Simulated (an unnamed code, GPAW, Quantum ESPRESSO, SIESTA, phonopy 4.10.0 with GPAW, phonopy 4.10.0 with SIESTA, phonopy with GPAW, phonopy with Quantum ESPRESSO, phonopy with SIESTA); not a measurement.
# Tl3Re (Pm-3m): frozen phonons in the unit cell, part 2 of 2

Wanted: relaxed cell and Γ modes of Tl3Re (Pm-3m), from more than one program.

Quantum ESPRESSO 7.5; DFT PBE, scalar-relativistic, plane waves, JTH PAW pseudopotentials (first level; the others are named where they enter).

So far. Step 6 (Relaxing the cell, GPAW PBE): Little changed from the start: no atom moved by 0.005 Å and no cell edge by 0.1 %. Step 7 (Displaced cells, GPAW PBE (own cell)): The largest force components lie between 0.0061 and 0.042 eV/Å.

The structure was built from a prototype and need not be the compound's stable phase.

### 8. Force constants by phonopy, GPAW PBE (own cell)

Level of this step: DFT PBE, scalar-relativistic, plane waves, GPAW PAW setups (phonopy 4.10.0 with GPAW).

Input file phonons.py:

```python
import numpy as np
import phonopy

ph = phonopy.load('phonopy_disp.yaml', produce_fc=False, is_nac=False)
f = np.load('forces.npy')
ph.forces = f - f.mean(axis=1, keepdims=True)
ph.produce_force_constants()
ph.symmetrize_force_constants()
ph.run_qpoints([[0, 0, 0]])
print('THz', np.round(ph.qpoints.frequencies[0], 3))
ph.set_irreps([0, 0, 0], degeneracy_tolerance=0.05)
ph.show_irreps()
```

Command:

```
$ python phonons.py
```

The log of the run:

```text
THz [-0.    -0.     0.     0.599  0.599  0.599  1.478  1.478  1.478  3.402
  3.402  3.402]

-------------------------------
  Irreducible representations
-------------------------------
q-point: [0. 0. 0.]
Point group: m-3m
Point group at q-point: m-3m

Original rotation matrices:

     1         2         3         4         5         6
 --------  --------  --------  --------  --------  --------
  1  0  0  -1  0  0   0 -1  0   0  1  0  -1  0  0   1  0  0
  0  1  0   0 -1  0   1  0  0  -1  0  0   0 -1  0   0  1  0
  0  0  1   0  0 -1   0  0  1   0  0 -1   0  0  1   0  0 -1

     7         8         9        10        11        12
 --------  --------  --------  --------  --------  --------
  0  1  0   0 -1  0   1  0  0  -1  0  0   0 -1  0   0  1  0
 -1  0  0   1  0  0   0 -1  0   0  1  0  -1  0  0   1  0  0
  0  0  1   0  0 -1   0  0 -1   0  0  1   0  0 -1   0  0  1

    13        14        15        16        17        18
 --------  --------  --------  --------  --------  --------
 -1  0  0   1  0  0   0  1  0   0 -1  0   0  0  1   0  0 -1
  0  1  0   0 -1  0   1  0  0  -1  0  0   1  0  0  -1  0  0
  0  0 -1   0  0  1   0  0 -1   0  0  1   0  1  0   0 -1  0

    19        20        21        22        23        24
 --------  --------  --------  --------  --------  --------
  0  0  1   0  0 -1   0  0  1   0  0 -1   0  0  1   0  0 -1
  0 -1  0   0  1  0  -1  0  0   1  0  0   0  1  0   0 -1  0
  1  0  0  -1  0  0   0 -1  0   0  1  0  -1  0  0   1  0  0

    25        26        27        28        29        30
 --------  --------  --------  --------  --------  --------
  0  0 -1   0  0  1   0  0 -1   0  0  1   0  0 -1   0  0  1
  1  0  0  -1  0  0   0 -1  0   0  1  0  -1  0  0   1  0  0
  0 -1  0   0  1  0  -1  0  0   1  0  0   0  1  0   0 -1  0

    31        32        33        34        35        36
 --------  --------  --------  --------  --------  --------
  0  0 -1   0  0  1   0  1  0   0 -1  0   1  0  0  -1  0  0
[...]
37        38        39        40        41        42
 --------  --------  --------  --------  --------  --------
[...]
43        44        45        46        47        48
 --------  --------  --------  --------  --------  --------
[...]
Transformation matrix:

 1.000  0.000  0.000
 0.000  1.000  0.000
 0.000  0.000  1.000

Rotation matrices after transformation matrix:

     E         i        C4        S4       C4^2       sgh
 --------  --------  --------  --------  --------  --------
[...]
C4        S4       C4^2       sgh       C2        sgd
 --------  --------  --------  --------  --------  --------
[...]
C4^2       sgh       C2        sgd       C3        S6
 --------  --------  --------  --------  --------  --------
[...]
C2        sgd       C3        S6        C4        S4
 --------  --------  --------  --------  --------  --------
[...]
C3        S6        C2        sgd       C3        S6
 --------  --------  --------  --------  --------  --------
[...]
C4        S4        C3        S6        C4        S4
 --------  --------  --------  --------  --------  --------
[...]
0  1  0   0 -1  0   0  0  1   0  0 -1   0  0  1   0  0 -1
  1  0  0  -1  0  0   1  0  0  -1  0  0   0 -1  0   0  1  0

    C3        S6        C2        sgd       C3        S6
 --------  --------  --------  --------  --------  --------
  0 -1  0   0  1  0  -1  0  0   1  0  0   0 -1  0   0  1  0
  0  0  1   0  0 -1   0  0  1   0  0 -1   0  0 -1   0  0  1
 -1  0  0   1  0  0   0  1  0   0 -1  0   1  0  0  -1  0  0

    C2        sgd       C3        S6        C4        S4
 --------  --------  --------  --------  --------  --------
 -1  0  0   1  0  0   0  1  0   0 -1  0   1  0  0  -1  0  0
  0  0 -1   0  0  1   0  0 -1   0  0  1   0  0 -1   0  0  1
  0 -1  0   0  1  0  -1  0  0   1  0  0   0  1  0   0 -1  0

Character table:

  1 (  -0.000): T1u
    ( 3,   0.0) ( 3, 180.0) ( 1,   0.0) ( 1, 180.0) ( 1, 180.0) ( 1,   0.0)
    ( 1,   0.0) ( 1, 180.0) ( 1, 180.0) ( 1,   0.0) ( 1, 180.0) ( 1,   0.0)
    ( 1, 180.0) ( 1,   0.0) ( 1, 180.0) ( 1,   0.0) ( 0,   0.0) ( 0,   0.0)
    ( 1, 180.0) ( 1,   0.0) ( 0,   0.0) ( 0,   0.0) ( 1,   0.0) ( 1, 180.0)
    ( 0,   0.0) ( 0,   0.0) ( 1, 180.0) ( 1,   0.0) ( 0,   0.0) ( 0,   0.0)
    ( 1,   0.0) ( 1, 180.0) ( 0,   0.0) ( 0,   0.0) ( 1,   0.0) ( 1, 180.0)
    ( 0,   0.0) ( 0,   0.0) ( 1, 180.0) ( 1,   0.0) ( 0,   0.0) ( 0,   0.0)
    ( 1, 180.0) ( 1,   0.0) ( 0,   0.0) ( 0,   0.0) ( 1,   0.0) ( 1, 180.0)

  4 (   0.599): T1u
    ( 3,   0.0) ( 3, 180.0) ( 1,   0.0) ( 1, 180.0) ( 1, 180.0) ( 1,   0.0)
    ( 1,   0.0) ( 1, 180.0) ( 1, 180.0) ( 1,   0.0) ( 1, 180.0) ( 1,   0.0)
    ( 1, 180.0) ( 1,   0.0) ( 1, 180.0) ( 1,   0.0) ( 0,   0.0) ( 0,   0.0)
    ( 1, 180.0) ( 1,   0.0) ( 0,   0.0) ( 0,   0.0) ( 1,   0.0) ( 1, 180.0)
    ( 0,   0.0) ( 0,   0.0) ( 1, 180.0) ( 1,   0.0) ( 0,   0.0) ( 0,   0.0)
    ( 1,   0.0) ( 1, 180.0) ( 0,   0.0) ( 0,   0.0) ( 1,   0.0) ( 1, 180.0)
    ( 0,   0.0) ( 0,   0.0) ( 1, 180.0) ( 1,   0.0) ( 0,   0.0) ( 0,   0.0)
    ( 1, 180.0) ( 1,   0.0) ( 0,   0.0) ( 0,   0.0) ( 1,   0.0) ( 1, 180.0)

  7 (   1.478): T2u
[...]
10 (   3.402): T1u
    ( 3,   0.0) ( 3, 180.0) ( 1,   0.0) ( 1, 180.0) ( 1, 180.0) ( 1,   0.0)
    ( 1,   0.0) ( 1, 180.0) ( 1, 180.0) ( 1,   0.0) ( 1, 180.0) ( 1,   0.0)
    ( 1, 180.0) ( 1,   0.0) ( 1, 180.0) ( 1,   0.0) ( 0,   0.0) ( 0,   0.0)
    ( 1, 180.0) ( 1,   0.0) ( 0,   0.0) ( 0,   0.0) ( 1,   0.0) ( 1, 180.0)
    ( 0,   0.0) ( 0,   0.0) ( 1, 180.0) ( 1,   0.0) ( 0,   0.0) ( 0,   0.0)
    ( 1,   0.0) ( 1, 180.0) ( 0,   0.0) ( 0,   0.0) ( 1,   0.0) ( 1, 180.0)
    ( 0,   0.0) ( 0,   0.0) ( 1, 180.0) ( 1,   0.0) ( 0,   0.0) ( 0,   0.0)
    ( 1, 180.0) ( 1,   0.0) ( 0,   0.0) ( 0,   0.0) ( 1,   0.0) ( 1, 180.0)
```

Worked out from the results:

* highest optical zone-centre mode (no LO-TO term): 113.5 cm⁻¹
* lowest optical zone-centre mode: 19.98 cm⁻¹

No LO-TO term; unit eigenvectors of the mass-weighted matrix. The modes at Γ (shares of kinetic energy by element, %):

| mode | frequency (cm⁻¹) | symmetry | Re % | Tl % |
| --- | --- | --- | --- | --- |
| 1 | 0.0 | T1u | 23 | 77 |
| 2 | 0.0 | T1u | 23 | 77 |
| 3 | 0.0 | T1u | 23 | 77 |
| 4 | 20.0 | T1u | 76 | 24 |
| 5 | 20.0 | T1u | 76 | 24 |
| 6 | 20.0 | T1u | 76 | 24 |
| 7 | 49.3 | T2u | 0 | 100 |
| 8 | 49.3 | T2u | 0 | 100 |
| 9 | 49.3 | T2u | 0 | 100 |
| 10 | 113.5 | T1u | 1 | 99 |
| 11 | 113.5 | T1u | 1 | 99 |
| 12 | 113.5 | T1u | 1 | 99 |

The highest optical mode goes from 114.5 cm⁻¹ in the first level to 113.5 cm⁻¹, in a cell 0.3 % smaller.

### 9. Side by side: Quantum ESPRESSO PBE JTH PAW 40 (own cell) and GPAW PBE 600 (own cell)

Both runs label their modes, so like is set beside like.

Numbers from this step:

* root-mean-square difference: 3.11 cm⁻¹
* largest difference: 5.19 cm⁻¹

Optical modes, paired by symmetry label. Frequencies side by side, by row:

| q (reciprocal lattice) | mode | Quantum ESPRESSO PBE JTH PAW 40 (own cell) (cm⁻¹) | GPAW PBE 600 (own cell) (cm⁻¹) |
| --- | --- | --- | --- |
| 0 0 0 | 4 | 25.17 | 19.98 |
| 0 0 0 | 5 | 25.17 | 19.98 |
| 0 0 0 | 6 | 25.17 | 19.98 |
| 0 0 0 | 7 | 50.29 | 49.29 |
| 0 0 0 | 8 | 50.29 | 49.29 |
| 0 0 0 | 9 | 50.29 | 49.29 |
| 0 0 0 | 10 | 114.5 | 113.5 |
| 0 0 0 | 11 | 114.5 | 113.5 |
| 0 0 0 | 12 | 114.5 | 113.5 |

The largest difference on the solved modes is 5.2 cm⁻¹, 4.5 % of the first level's highest frequency, on a mode that goes from 25 to 20 cm⁻¹.

### 10. The ladder

Results are set side by side.

Optical modes at the zone centre, no LO-TO term. Levels:

| level | volume (Å³/atom) | highest (cm⁻¹) | median (cm⁻¹) | lowest optical (cm⁻¹) | imaginary modes |
| --- | --- | --- | --- | --- | --- |
| Quantum ESPRESSO PBE JTH PAW 40 (own cell) | 22.96 | 114.5 | 50.3 | 25.2 | 0 |
| GPAW PBE 600 (own cell) | 22.89 | 113.5 | 49.3 | 20 | 0 |

The highest mode spans 113.5 to 114.5 cm⁻¹ over the rows.

### 11. Summary of results

```yaml
space_group_after_relaxation: Pm-3m
highest_and_lowest_optical_mode_quantum_espresso_pbe_jth_paw_40_own_cell: 114 and 25 cm⁻¹
highest_and_lowest_optical_mode_gpaw_pbe_600_own_cell: 114 and 20 cm⁻¹
highest_optical_zone_centre_mode_no_lo_to_term_first_level: 114.5 cm⁻¹
```

With Quantum ESPRESSO PBE the optical modes of Tl3Re at the zone centre run from 25 to 115 cm⁻¹, so it is stable at Γ. Each in its own relaxed cell, GPAW PBE 600 misses Quantum ESPRESSO PBE JTH PAW 40 by 2.7 % of its highest frequency (root mean square). Run on this crystal but set aside and not shown: SIESTA PBE TZP (a faulty published potential; it missed the first level by 6.2 % in the root mean square). No row of the table has an imaginary mode at the zone centre; other wavevectors were not solved. Left out of this account: PBE with numerical atomic orbitals (TZP), PseudoDojo NC converted to PSML, since a potential file or the pair correction is known to be faulty here. What is said of the levels holds for those shown. These are harmonic frequencies at zero temperature: anharmonic shifts and linewidths and thermal expansion are left out. Spin-orbit coupling is left out, which can matter for the heavy elements here. In a metal the frequencies hang on the k mesh and the smearing, most of all near Kohn anomalies. The structure is a hypothetical one, built on a prototype. The electrons are smeared by 0.1 eV in the forces, which acts like an electron temperature; in a metal or semimetal, modes can move by several per cent with it and with the k mesh.

Wall times in the study that this comes from, which may hold more runs than are used here (PBE, Tl3Re, 4 atoms), on shared hosts:

| program | run | k-mesh | cutoff | basis | supercell | hardware | wall time |
| --- | --- | --- | --- | --- | --- | --- | --- |
| unnamed code | SCF | 4×4×4 | 420 eV | – | – | 4 threads of Arm Neoverse V2 | 0.54 s |

[Host names and launcher messages were left out of these logs when they were recorded.]

[Logs are printed without paths, hosts, clocks, repeated set-up lines and the standing remarks that a program may print on its own settings, such as how far it seeks lower states.]

[Hosts, paths, dates, database ids (printed as entryN), source tags and the programs' standing remarks are cut or masked in the printed files.]
